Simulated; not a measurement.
Computed results, one entry a study.

### 3-layer 1T-SbSBr (AA) in a perpendicular field

The cell holds 9 atoms: 3 Br, 3 Sb and 3 S. Cell: a = 3.874 Å, b = 3.874 Å, c = 33.306 Å, α = 90.0°, β = 90.0°, γ = 120.0°. Regions: layer 1: 1T-SbSBr, 3 atoms (1 Br, 1 Sb and 1 S); layer 2: 1T-SbSBr, 3 atoms (1 Br, 1 Sb and 1 S); layer 3: 1T-SbSBr, 3 atoms (1 Br, 1 Sb and 1 S). Vacuum lies along c.

```xyz
9
Lattice="3.8742 0.0000 0.0000 -1.9371 3.3551 0.0000 0.0000 0.0000 33.3056" Properties=species:S:1:pos:R:3
Br    1.9371    1.1184    9.0000
Sb    0.0000    0.0000   10.9285
S     0.0000    2.2367   12.3342
Br    1.9371    1.1184   14.9929
Sb    0.0000    0.0000   16.9166
S     0.0000    2.2367   18.3177
Br    1.9371    1.1184   20.9774
Sb    0.0000    0.0000   22.9028
S     0.0000    2.2367   24.3056
```

```
method                                                  : plane-wave DFT, PBEsol-D3(BJ), built-in PAW (and 3 further levels or steps)
program                                                 : unnamed code
settings of one run                                     : cutoff 420 eV, 12×12×1 k-mesh, smearing width 0.05 eV, 3 layers, stack 3-layer 1T-SbSBr (AA), PAW set soft 2
cost                                                    : 11 runs, 5 min in all on 4 threads of AMD EPYC 9R45 (Zen 5), shared host (the runs of this entry)
notes                                                   : The program’s warnings: xc potential rough in thin density. Semilocal functionals give gaps that are too small, and excitons are not included. The field series itself is without spin-orbit coupling.
gap without field                                       : 1.17 eV
ionisation energy, upper face                           : 5.65 eV
electron affinity, upper face                           : 4.47 eV
step between the vacuum levels                          : -0.319 eV
equivalent conductor thickness, atoms held              : 15.5 Å
largest split over 2k that stays linear in k at 0.3 V/Å : 0.974 eV Å
```

The induced dipole equals that of a perfect conductor 15.55 Å thick, while the outer atoms lie 15.31 Å apart; an out-of-plane ε follows only once a thickness t is chosen, by 1 − 1/ε = 15.55 Å / t. The two faces differ: the vacuum level above lies 0.32 eV lower than the one below.

[Logs are printed without paths, hosts, clocks, repeated set-up lines and the standing remarks that a program may print on its own settings, such as how far it seeks lower states.]

[Hosts, paths, dates, database ids (printed as entryN), source tags and the programs' standing remarks are cut or masked in the printed files.]

[Maps of the electrostatic potential energy from the program leave out the sawtooth potential of an applied field or a dipole correction, so their vacuum need not be flat; planar profiles and work functions include it.]
